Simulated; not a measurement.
# Sc6FeTe2 (P-62m): lattice stability ahead of a resistivity run

Question: is the lattice of Sc6FeTe2 (P-62m) stable, and if so, what are its coupling constant and resistivity?

Main program and level: unnamed code; DFT PBEsol, scalar-relativistic, plane waves, PAW; PAW set soft_1.

## 1. Set-up

It takes space group P-62m (No. 189, hexagonal). The conventional cell has a = 7.732 Å, b = 7.732 Å, c = 3.848 Å, α = 90.00°, β = 90.00°, γ = 120.00°. Nearest to Sc lie 2 Fe at 2.65 Å and 2 Te at 3.02 Å. Nearest to Sc lie 1 Fe at 3.02 Å and 4 Te at 3.07 Å. Nearest to Fe lie 6 Sc at 2.65 Å. Nearest to Te lie 9 Sc at 3.02 to 3.07 Å. Farther neighbours and most contacts between anions are not listed.

## 2. Relaxation

The structure is brought to rest under this functional.

input.yaml

```yaml
crystal:
  lattice:
    - [7.7316354258, 0.0, 0.0]
    - [-3.8658177129, 6.6957926915, 0.0]
    - [0.0, 0.0, 3.84818603]
  atoms:
    - { symbol: Sc, position: [0.23631497, 0.0, 0.5] }
    - { symbol: Sc, position: [0.76368503, 0.76368503, 0.5] }
    - { symbol: Sc, position: [0.0, 0.23631497, 0.5] }
    - { symbol: Sc, position: [0.61003693, 0.0, 0.0] }
    - { symbol: Sc, position: [0.38996307, 0.38996307, 0.0] }
    - { symbol: Sc, position: [0.0, 0.61003693, 0.0] }
    - { symbol: Fe, position: [0.0, 0.0, 0.0], spin: 1.12 }
    - { symbol: Te, position: [0.33333333, 0.66666667, 0.5] }
    - { symbol: Te, position: [0.66666667, 0.33333333, 0.5] }
kpoints:
  mp_grid: { grid: [6, 6, 6] }
hamiltonian:
  xc: pbesol
  pseudopotentials: { kind: paw, paw: { folder: soft_1 }, xc_functional: pbe }
scf:
  occupations: { method: gaussian, width: 0.1 }
output:
  forces: true
  stress: true
  eigenvalues: true
  populations: true
magnetization:
  spin_polarized: true
relax:
  adjacent_minimum: "off"
  f_tol: 0.005
  max_steps: 80
  cell: { stress_tol: 0.05 }
```

On the command line:

```bash
$ dft run input.yaml --threads 8 --pin off --max-ram 20480MiB --backend cpu --events-out ev --progress --plain --runs-dir out
```

Numbers of over 12 decimals in the logs are rounded to 6 here.

The log of the run:

```text
Engine: dft, aarch64-unknown-linux-gnu
Pseudopotentials: kind: paw
Pseudopotential: Sc, paw, valence charge 11, recommended cutoff 420 eV (normal), soft_1/Sc.paw
Pseudopotential: Fe, paw, valence charge 16, recommended cutoff 420 eV (normal), soft_1/Fe.paw
Pseudopotential: Te, paw, valence charge 16, recommended cutoff 420 eV (normal), soft_1/Te.paw
Functional definition: PBEsol
  exchange = pbesol_x
  correlation = pbesol_c
Crystal: 9 atoms, lattice volume = 199.218 Å³
Basis set: ecut = 420 eV, 3955 PW (Γ), exchange–correlation on 108×108×54 points (8 copies of the dense FFT grid, shifted against one another)
Bands: 70, of which v1, the nominal top of the filled ones, is band 57 counted from 1 (56 counted from 0)
Symmetry: 12 space group operations
Space group: P-62m (ITA 189), of the structure as read, at distance tolerance 5.8e-5 Å
Magnetic group: BNS 189.221 (UNI 1451), of the structure as read, at distance tolerance 5.8e-5 Å
k-points: 28 of 216 (time reversal used)
Non-local potential: Sc, projectors of the file, l = 0: 3, l = 1: 2, l = 2: 3, l = 3: 1
Non-local potential: Fe, projectors of the file, l = 0: 3, l = 1: 2, l = 2: 3, l = 3: 1
Non-local potential: Te, projectors of the file, l = 0: 2, l = 1: 2, l = 2: 2, l = 3: 1
PAW form: soft (Blöchl's): semilocal exchange-correlation on the pseudo side does not see the compensation charge
PAW frozen core: Sc, regenerated for the run's functional, and the local potential with it (the file was generated under x = pbe(κ = 0.804, μ = 0.219515), c = pbe(β = 0.066725))
PAW frozen core: Fe, regenerated for the run's functional, and the local potential with it (the file was generated under x = pbe(κ = 0.804, μ = 0.219515), c = pbe(β = 0.066725))
PAW frozen core: Te, regenerated for the run's functional, and the local potential with it (the file was generated under x = pbe(κ = 0.804, μ = 0.219515), c = pbe(β = 0.066725))
PAW one-centre angular grid: Sc, 590 points (default); XC on 64 Gauss nodes
PAW one-centre angular grid: Fe, 590 points (default); XC on 64 Gauss nodes
PAW one-centre angular grid: Te, 590 points (default); XC on 64 Gauss nodes
Initial density: superposition of atomic densities (chi_scale 0.1, normalization cell, long waves kept (reshape's long-wave potential 0.07 eV rms))
Starting moments: Σ|m| = 1.12 μB on 1 of 9 sites
Initial wavefunctions: pseudopotential atomic-orbital guess
Functional: x = pbesol(κ = 0.804, μ = 0.123457), c = pbesol(β = 0.046)
SCF iter   1: F=—  HF=-30934.885966 eV  |F-HF|=—  |Δ(HF+E_count)|=         —  Δρ=4.33e-2 (↑4.19e-2 ↓4.33e-2)  dr2=8.89e1  dr2_m=1.30e-2  M=1.260 μB ∫|m|=1.467 μB  β_m=0.30  ethr=3.10e-3  ⟨swp⟩=6.0  Hψ=14432  notcnv=0
Mixer restart at iter 1: flushing history
preconditioner: auto → Kerker (q_TF=auto, 2.486 Å⁻¹)  [metal: Δε(μ)=0.013 eV  Ē_g=4.391 eV  σ=0.100 eV  W_gap=0.07  n_scr=56 (ndim 8)  ℏωp=16.2 eV  f_vac=0.000  D(μ)=11.51/eV (n_scr^D=98)]
spin=Collinear: Kerker preconditioning applied to the charge; magnetization (m = ρ↑ − ρ↓) channel mixes plain (no charge-response kernel on spin).
SCF iter   2: F=—  HF=-30932.502110 eV  |F-HF|=—  |Δ(HF+E_count)|=    2.38e0  Δρ=2.67e-2 (↑2.44e-2 ↓2.67e-2)  dr2=4.49e1  dr2_m=1.62e-2  M=1.400 μB ∫|m|=1.580 μB  β_m=0.50  ethr=3.10e-3  ⟨swp⟩=3.0  Hψ=8516  notcnv=0  defer=256
SCF iter   3: F=—  HF=-30927.532784 eV  |F-HF|=—  |Δ(HF+E_count)|=    4.97e0  Δρ=2.19e-2 (↑1.99e-2 ↓2.19e-2)  dr2=1.21e1  dr2_m=4.35e-3  M=1.441 μB ∫|m|=1.635 μB  β_m=0.48  ethr=3.10e-3  ⟨swp⟩=3.9  Hψ=8707  notcnv=0  defer=266
SCF iter   4: F=—  HF=-30922.885003 eV  |F-HF|=—  |Δ(HF+E_count)|=    4.65e0  Δρ=2.98e-2 (↑2.98e-2 ↓2.69e-2)  dr2=6.27e0  dr2_m=1.45e-2  M=1.112 μB ∫|m|=1.670 μB  β_m=0.38  ethr=3.10e-3  ⟨swp⟩=4.3  Hψ=8859  notcnv=0  defer=278
SCF iter   5: F=—  HF=-30925.820495 eV  |F-HF|=—  |Δ(HF+E_count)|=    2.94e0  Δρ=7.74e-3 (↑7.74e-3 ↓5.93e-3)  dr2=4.21e-1  dr2_m=7.23e-3  M=1.064 μB ∫|m|=1.536 μB  β_m=0.64  ethr=3.10e-3  ⟨swp⟩=2.8  Hψ=5419  notcnv=0  defer=258
SCF iter   6: F=—  HF=-30926.082708 eV  |F-HF|=—  |Δ(HF+E_count)|=   2.62e-1  Δρ=5.72e-3 (↑5.56e-3 ↓5.72e-3)  dr2=3.60e-1  dr2_m=1.29e-3  M=0.799 μB ∫|m|=1.393 μB  β_m=0.67  ethr=3.69e-4  ⟨swp⟩=2.1  Hψ=5089  notcnv=0  defer=260
SCF iter   7: F=—  HF=-30926.184233 eV  |F-HF|=—  |Δ(HF+E_count)|=         —  Δρ=2.79e-3 (↑1.10e-3 ↓2.79e-3)  dr2=5.07e-2  dr2_m=2.04e-3  M=0.713 μB ∫|m|=1.358 μB  β_m=0.67  ethr=3.16e-4  ⟨swp⟩=2.1  Hψ=5000  notcnv=0  defer=261
Mixer restart at iter 7: flushing history
SCF iter   8: F=—  HF=-30926.188948 eV  |F-HF|=—  |Δ(HF+E_count)|=   4.72e-3  Δρ=4.67e-3 (↑4.67e-3 ↓1.44e-3)  dr2=4.22e-2  dr2_m=7.04e-3  M=0.731 μB ∫|m|=1.407 μB  β_m=0.43  ethr=4.45e-5  ⟨swp⟩=2.7  Hψ=8222  notcnv=0  defer=245
SCF iter   9: F=—  HF=-30926.188026 eV  |F-HF|=—  |Δ(HF+E_count)|=   9.22e-4  Δρ=1.23e-3 (↑1.23e-3 ↓9.58e-4)  dr2=2.77e-3  dr2_m=1.62e-3  M=0.698 μB ∫|m|=1.385 μB  β_m=0.58  ethr=3.70e-5  ⟨swp⟩=2.0  Hψ=7548  notcnv=0  defer=242
SCF iter  10: F=—  HF=-30926.187763 eV  |F-HF|=—  |Δ(HF+E_count)|=   2.62e-4  Δρ=9.97e-4 (↑9.97e-4 ↓3.21e-4)  dr2=3.08e-3  dr2_m=2.82e-4  M=0.660 μB ∫|m|=1.400 μB  β_m=0.66  ethr=2.43e-6  ⟨swp⟩=2.1  Hψ=7146  notcnv=0  defer=242
SCF iter  11: F=—  HF=-30926.188435 eV  |F-HF|=—  |Δ(HF+E_count)|=   6.72e-4  Δρ=3.78e-4 (↑3.78e-4 ↓1.55e-4)  dr2=3.59e-4  dr2_m=9.80e-5  M=0.639 μB ∫|m|=1.406 μB  β_m=0.75  ethr=2.43e-6  ⟨swp⟩=2.0  Hψ=4546  notcnv=0  defer=243
SCF iter  12: F=—  HF=-30926.188491 eV  |F-HF|=—  |Δ(HF+E_count)|=   5.58e-5  Δρ=1.53e-4 (↑1.10e-4 ↓1.53e-4)  dr2=3.94e-5  dr2_m=2.73e-5  M=0.622 μB ∫|m|=1.414 μB  β_m=0.87  ethr=3.15e-7  ⟨swp⟩=2.0  Hψ=4755  notcnv=0  defer=243
SCF iter  13: F=—  HF=-30926.188512 eV  |F-HF|=—  |Δ(HF+E_count)|=   2.09e-5  Δρ=2.32e-4 (↑4.60e-5 ↓2.32e-4)  dr2=9.63e-5  dr2_m=3.26e-5  M=0.614 μB ∫|m|=1.427 μB  β_m=0.87  ethr=3.46e-8  ⟨swp⟩=2.5  Hψ=6572  notcnv=0  defer=243
SCF iter  14: F=—  HF=-30926.188551 eV  |F-HF|=—  |Δ(HF+E_count)|=   3.95e-5  Δρ=2.32e-4 (↑2.32e-4 ↓8.73e-5)  dr2=6.79e-5  dr2_m=4.33e-5  M=0.612 μB ∫|m|=1.453 μB  β_m=0.45  ethr=3.46e-8  ⟨swp⟩=2.6  Hψ=7549  notcnv=0  defer=243
SCF iter  15: F=—  HF=-30926.188552 eV  |F-HF|=—  |Δ(HF+E_count)|=   9.39e-7  Δρ=9.20e-5 (↑9.20e-5 ↓4.37e-5)  dr2=2.04e-5  dr2_m=6.56e-6  M=0.617 μB ∫|m|=1.468 μB  β_m=0.81  ethr=3.46e-8  ⟨swp⟩=2.1  Hψ=5911  notcnv=0  defer=243
SCF iter  16: F=—  HF=-30926.188558 eV  |F-HF|=—  |Δ(HF+E_count)|=   6.12e-6  Δρ=4.41e-5 (↑2.58e-5 ↓4.41e-5)  dr2=1.16e-6  dr2_m=2.12e-6  M=0.629 μB ∫|m|=1.481 μB  β_m=0.90  ethr=1.79e-8  ⟨swp⟩=2.1  Hψ=6029  notcnv=0  defer=243
[...]
SCF iter   4: F=—  HF=-30926.401322 eV  |F-HF|=—  |Δ(HF+E_count)|=   5.98e-7  Δρ=5.09e-6 (↑4.72e-6 ↓5.09e-6)  dr2=2.15e-7  dr2_m=7.12e-11  M=0.000 μB ∫|m|=0.000 μB  β_m=0.56  ethr=4.80e-10  ⟨swp⟩=2.0  Hψ=4636  notcnv=0
SCF iter   5: F=—  HF=-30926.401323 eV  |F-HF|=—  |Δ(HF+E_count)|=   9.04e-7  Δρ=5.90e-6 (↑5.55e-6 ↓5.90e-6)  dr2=3.44e-7  dr2_m=5.48e-11  M=0.000 μB ∫|m|=0.000 μB  β_m=0.78  ethr=1.89e-10  ⟨swp⟩=2.0  Hψ=4585  notcnv=0
SCF iter   6: F=—  HF=-30926.401323 eV  |F-HF|=—  |Δ(HF+E_count)|=   5.53e-7  Δρ=6.33e-6 (↑6.00e-6 ↓6.33e-6)  dr2=4.14e-7  dr2_m=4.73e-11  M=0.000 μB ∫|m|=0.000 μB  β_m=0.89  ethr=1.89e-10  ⟨swp⟩=2.0  Hψ=4522  notcnv=0
SCF iter   7: F=—  HF=-30926.401325 eV  |F-HF|=—  |Δ(HF+E_count)|=   1.20e-6  Δρ=3.30e-6 (↑3.08e-6 ↓3.30e-6)  dr2=1.09e-7  dr2_m=2.16e-11  M=0.000 μB ∫|m|=0.000 μB  β_m=0.79  ethr=1.89e-10  ⟨swp⟩=2.2  Hψ=7157  notcnv=0
SCF iter   8: F=—  HF=-30926.401325 eV  |F-HF|=—  |Δ(HF+E_count)|=   2.14e-7  Δρ=6.51e-7 (↑5.39e-7 ↓6.51e-7)  dr2=3.33e-9  dr2_m=6.98e-12  M=0.000 μB ∫|m|=0.000 μB  β_m=0.76  ethr=9.55e-11  ⟨swp⟩=2.1  Hψ=7198  notcnv=0
SCF iter   9: F=—  HF=-30926.401325 eV  |F-HF|=—  |Δ(HF+E_count)|=   6.28e-9  Δρ=1.78e-7 (↑1.78e-7 ↓8.51e-8)  dr2=2.11e-10  dr2_m=4.61e-12  M=0.000 μB ∫|m|=0.000 μB  β_m=0.88  ethr=2.92e-12  ⟨swp⟩=3.0  Hψ=7788  notcnv=0
SCF iter  10: F=—  HF=-30926.401325 eV  |F-HF|=—  |Δ(HF+E_count)|=  7.24e-10  Δρ=1.15e-7 (↑1.15e-7 ↓2.31e-8)  dr2=2.39e-11  dr2_m=7.42e-12  M=0.000 μB ∫|m|=0.000 μB  β_m=0.94  ethr=1.00e-12  ⟨swp⟩=2.0  Hψ=4618  notcnv=0
SCF iter  11: F=—  HF=-30926.401325 eV  |F-HF|=—  |Δ(HF+E_count)|=  2.18e-11  Δρ=4.17e-8 (↑3.05e-8 ↓4.17e-8)  dr2=5.08e-12  dr2_m=1.95e-12  M=0.000 μB ∫|m|=0.000 μB  β_m=0.97  ethr=1.00e-12  ⟨swp⟩=2.0  Hψ=4568  notcnv=0
SCF iter  12: F=-30926.401325 eV  HF=-30926.401325 eV  |F-HF|=7.28e-12  |Δ(HF+E_count)|=  4.00e-11  Δρ=3.01e-8 (↑3.01e-8 ↓2.61e-8)  dr2=1.16e-11  dr2_m=5.28e-13  M=0.000 μB ∫|m|=0.000 μB  ethr=1.00e-12  ⟨swp⟩=2.7  Hψ=11461  notcnv=0
the starting moments were not kept: the SCF closed with an absolute magnetisation of 1.0e-5 μB, where they sum to 1.12 μB in size (1 site). That is at most 0.1 of that sum. Measured as dr2_m measures the in/out step, that magnetisation stands 6.4e-11 eV from none, at or under the dr2_threshold of 9.0e-11 eV: it is no larger than a step whose dr2_m would equal this threshold.
SCF 7 converged in 12 iterations: F = -30926.401325 eV  dr2 = 1.16e-11
relax step   7: F+E_penalty+E_count = -30926.40132480 eV  Δ(F+E_penalty+E_count) = +1.487e-3 eV  max|allowed force component| = 1.834e-3 eV/Å  Δτ_max = 0.0000 Å  P = +0.009 GPa  Ω = 187.579 Å³  stress off target by 1.77e-2 GPa  SCF on the basis re-selected at this cell (its energy is not comparable with the rows above)  (12 SCF iters)
basis re-selected at this cell: Δ(F+E_penalty+E_count) = +1.487e-3 eV, ΔP = +0.002 GPa vs the last step (what re-selecting the basis moved, of the pressure what is left beyond the Pulay correction that the steps carried, after the strain that the cell walked since its last selection, with what the two solves' SCF thresholds leave and, on support functions, any second-order correction that the steps lacked; it is no measure of the basis error at this ecutwfc). The dense FFT grid was sized anew with the basis: this SCF ran on 54×54×25 points, the steps before it on 54×54×27, so part of this shift can come from that change (see relax.cell in the input reference). [rest of the remark cut]
SCF converged after 12 iterations
Magnetization: 0.0000 μB (57.0000 up, 57.0000 down)
Absolute magnetization: 0.0000 μB (∫|ρ↑−ρ↓|, with the PAW one-centre terms)
Spin contamination: 0.0000 ħ² per cell (⟨S²⟩ above its minimum at these occupations)
Per-site moments (μB) at R_I (Å): [(-4.6502873066441865e-7, 1.063864), (-4.650287305792243e-7, 1.063864), (-4.650287302861517e-7, 1.063864), (-1.0892051852409651e-7, 1.210050), (-1.0892051832531135e-7, 1.210050), (-1.0892051834833837e-7, 1.210050), (6.336930527495549e-6, 1.063864), (1.695355019676865e-8, 1.234086), (1.69535501842113e-8, 1.234086)]
Free energy (F): -30926.401325 eV
Harris-Foulkes:  -30926.401325 eV  (|F-HF|=7.28e-12)
Internal energy: -30926.357804 eV  (E = F + TS)
E sigma→0 (E₀):  -30926.379564 eV
Entropy (-TS):   -0.043521 eV (-4.836 meV/atom)
Fermi energy:    12.352619 eV
--- Per-component energies (eV) ---
  E_band       = -1558.762962
  E_kinetic    = 1937.059465
  E_local      = -10580.150990  (includes V_loc(G=0)·N_el)
  E_nonlocal   = 1294.229234
  E_hartree    = 4470.581353
  E_xc         = -868.270785
  E_vxc        = -982.821537  (∫ρ·V_xc dr)
  E_paw        = -16348.491946  (= ΣΔE_a)
  E_vpaw       = -2168.241342  (= ΣTr[D̂ρ^β])
  E_aug_tail   = -0.000597  (compensation charges beyond the density's cutoff)
  E_ewald      = -10833.016513
  E_core_change = 1.702976  (= ΣΔE_core)
  E_smearing   = -0.043521  (= −TS)
  E_closure    = 0.000000  (closes the sum)
  Σ components = -30926.401325   (vs F -30926.401325, Δ=0.00e0)
--- Forces (eV/Å), atoms counted from 1 ---
  atom   1  Sc    -0.00136359    -0.00000000     0.00000000
  atom   2  Sc     0.00068179     0.00118090    -0.00000000
  atom   3  Sc     0.00068179    -0.00118090    -0.00000000
  atom   4  Sc    -0.00183381    -0.00000000     0.00000000
  atom   5  Sc     0.00091690     0.00158812     0.00000000
  atom   6  Sc     0.00091690    -0.00158812     0.00000000
  atom   7  Fe     0.00000000     0.00000000     0.00000000
  atom   8  Te    -0.00000000     0.00000000     0.00000000
  atom   9  Te    -0.00000000    -0.00000000     0.00000000
  max |Σ_I F_I| component: 1.07e-16 eV/Å
--- Stress (GPa, compression-positive) ---
        0.005147      -0.000000      -0.000000
       -0.000000       0.005147       0.000000
       -0.000000       0.000000       0.017693
  P = ⅓ Tr σ = 0.0093 GPa (0.093 kbar)
--- Band table (eV; the first three rows and the last of 56) ---
  k-point 0 ↑: bands = [... 53 lower, 11.0003, 11.2187, 12.5789, 12.5789, 13.2973, 13.3072, 13.3072, 13.4541, ... 9 higher]
  k-point 1 ↑: bands = [... 53 lower, 11.2685, 11.5552, 12.3264, 12.3264, 12.9882, 12.9882, 13.0238, 13.1992, ... 9 higher]
  k-point 2 ↑: bands = [... 53 lower, 11.9160, 11.9160, 12.0675, 12.0675, 12.4483, 12.4483, 12.4623, 12.9196, ... 9 higher]
  k-point 27 ↓: bands = [... 53 lower, 11.5903, 11.5903, 12.0295, 12.2524, 12.3177, 12.4032, 12.4032, 12.6584, ... 9 higher]
--- Relaxed structure (6 steps of the walk, 5 accepted, 1 SCFs on fresh bases) ---
  F+E_penalty+E_count = -30926.40132480 eV   max|allowed force component| = 1.834e-3 eV/Å   (the final SCF, on the basis selected at the relaxed cell)
  cell:  # Å, volume = 187.5789 Å³
    - [7.616557, 2.129379561673469e-18, 6.386733214108832e-18]
    - [-3.808278, 6.596132, -3.1933666070544157e-18]
    - [3.1788019194406844e-18, 0, 3.733670]
  atoms:
    - { symbol: Sc, position: [0.233631, -1.1694431689054275e-19, 0.500000] }
    - { symbol: Sc, position: [0.766369, 0.766369, 0.500000] }
    - { symbol: Sc, position: [2.7546898523052535e-17, 0.233631, 0.500000] }
    - { symbol: Sc, position: [0.614858, -1.1694431689054273e-19, -1.792406290083045e-19] }
    - { symbol: Sc, position: [0.385142, 0.385142, 0] }
    - { symbol: Sc, position: [5.551115123125783e-17, 0.614858, 0] }
    - { symbol: Fe, position: [-1.0209906581684018e-19, -1.1694431689054253e-19, 0] }
    - { symbol: Te, position: [0.333333, 0.666667, 0.500000] }
    - { symbol: Te, position: [0.666667, 0.333333, 0.500000] }
--- Löwdin populations: 9 sites ---
  site symbol       q [e]    m [muB]
     0     Sc     10.8125    -0.0000
     1     Sc     10.8125    -0.0000
     2     Sc     10.8125    -0.0000
     3     Sc     10.7718    -0.0000
     4     Sc     10.7718    -0.0000
     5     Sc     10.7718    -0.0000
     6     Fe     15.9270     0.0000
     7     Te     16.1325    -0.0000
     8     Te     16.1325    -0.0000
  spilling = 0.009256 (of n_electrons = 114.000000)
```

It took 2.7 min on 8 threads of Arm Neoverse V1, shared host; peak memory 1.3 GiB; 21 min of CPU time.

Relaxation path:

```
step  energy less that of the first step (eV)  largest force component (eV/Å)  pressure (GPa)  volume (Å³)
   1                                   0.0000                          0.4061           -4.45       199.22
   2                                  -0.1488                          0.2256            3.23       181.12
   3                                  -0.2127                          0.0668           -0.38       188.32
   4                                  -0.2115                          0.1001           -0.01       187.94
   5                                  -0.2142                          0.0021           -0.02       187.65
   6                                  -0.2143                          0.0018            0.01       187.58
  7*                                  -0.2128                          0.0018            0.01       187.58
```

Relaxation steps marked * repeat the geometry before them on a plane-wave basis chosen anew for their cell, so energy and pressure can jump there. Relaxation step 4 was tried and not accepted.

The run keeps the 12 symmetry operations that it works with, so distortions that break them were not tested.

```
conventional cell, symmetrised  before  after  change
                         a (Å)   7.732  7.617  -1.5 %
                         b (Å)   7.732  7.617  -1.5 %
                         c (Å)   3.848  3.734  -3.0 %
              volume (Å³/atom)   22.14  20.84  -5.8 %
```

The atoms that moved most (Å, as changes of fractional coordinates times the final cell):

```
atom      dx      dy     dz  length
 Sc6  -0.018   0.032  0.000   0.037
 Sc4   0.037   0.000  0.000   0.037
 Sc5  -0.018  -0.032  0.000   0.037
 Sc2   0.010   0.018  0.000   0.020
 Sc1  -0.020   0.000  0.000   0.020
 Sc3   0.010  -0.018  0.000   0.020
```

This step gave:

| Item | Value |
| --- | --- |
| pressure | 0.009329 GPa |
| volume per atom | 20.84 Å³/atom |
| metallic on mesh | yes |
| gap on the k-mesh | 0 eV |

The largest force is now 0.0018 eV/Å and the largest stress component 0.018 GPa.

## 3. Relaxing tightly for phonons

Residual forces and stress shift phonon frequencies, so the cell is relaxed again, with tight thresholds and the mesh and smearing of this input.

input.yaml

```yaml
crystal:
  lattice:
    - [7.6165569498, 0.0, 0.0]
    - [-3.8082784749, 6.5961318079, 0.0]
    - [0.0, 0.0, 3.7336702225]
  atoms:
    - { symbol: Sc, position: [0.2336310713, 0.0, 0.5] }
    - { symbol: Sc, position: [0.7663689287, 0.7663689287, 0.5] }
    - { symbol: Sc, position: [0.0, 0.2336310713, 0.5] }
    - { symbol: Sc, position: [0.614858208, 0.0, 0.0] }
    - { symbol: Sc, position: [0.385141792, 0.385141792, 0.0] }
    - { symbol: Sc, position: [0.0, 0.614858208, 0.0] }
    - { symbol: Fe, position: [0.0, 0.0, 0.0] }
    - { symbol: Te, position: [0.3333333333, 0.6666666667, 0.5] }
    - { symbol: Te, position: [0.6666666667, 0.3333333333, 0.5] }
kpoints:
  mp_grid: { grid: [4, 4, 8] }
hamiltonian:
  xc: pbesol
  pseudopotentials: { kind: paw, paw: { folder: soft_1 }, xc_functional: pbe }
scf:
  occupations: { method: methfessel_paxton, width: 0.2 }
output:
  forces: true
  stress: true
  eigenvalues: true
relax:
  adjacent_minimum: "off"
  f_tol: 0.001
  max_steps: 60
  cell: { stress_tol: 0.01 }
```

The log of the run:

```text
[the first part of the log is left out]
  atom   4  Sc    -0.00074712     0.00000000     0.00000000
  atom   5  Sc     0.00037356     0.00064702     0.00000000
  atom   6  Sc     0.00037356    -0.00064702     0.00000000
  atom   7  Fe    -0.00000000    -0.00000000     0.00000000
  atom   8  Te    -0.00000000     0.00000000     0.00000000
  atom   9  Te     0.00000000     0.00000000     0.00000000
  max |Σ_I F_I| component: 1.51e-16 eV/Å
--- Stress (GPa, compression-positive) ---
        0.003076      -0.000000       0.000000
[...]
cell:  # Å, volume = 187.5698 Å³
    - [7.613986, 0.0, 0.0]
    - [-3.806993, 6.593905, 0.0]
    - [0.0, 0.0, 3.736011]
  atoms:
    - { symbol: Sc, position: [0.233305, 0, 0.5] }
    - { symbol: Sc, position: [0.766695, 0.766695, 0.5] }
    - { symbol: Sc, position: [2.7755575615628914e-17, 0.233305, 0.5] }
    - { symbol: Sc, position: [0.614605, 0, 0.0] }
    - { symbol: Sc, position: [0.385395, 0.385395, 0.0] }
    - { symbol: Sc, position: [1.1102230246251565e-16, 0.614605, 0.0] }
    - { symbol: Fe, position: [0, 0, 0.0] }
    - { symbol: Te, position: [0.333333, 0.666667, 0.5] }
    - { symbol: Te, position: [0.666667, 0.333333, 0.5] }
[key lines of the parts left out:]
P = ⅓ Tr σ = 0.0007 GPa (0.007 kbar)
```

Wall time 22 s (8 threads); peak memory 0.98 GiB; 2.8 min of CPU time.

Little changed from the start: no atom moved by 0.005 Å and no cell edge by 0.1 %.

Numbers from this step:

| Quantity | Value |
| --- | --- |
| pressure | 6.79e-4 GPa |

The largest force is now 7.5e-4 eV/Å and the largest stress component 0.0041 GPa, small enough for phonons.

(Part 1 of 3 ends here.)

[Logs are printed without paths, hosts, clocks, repeated set-up lines and the standing remarks that a program may print on its own settings, such as how far it seeks lower states.]

[Hosts, paths, dates, database ids (printed as entryN), source tags and the programs' standing remarks are cut or masked in the printed files.]
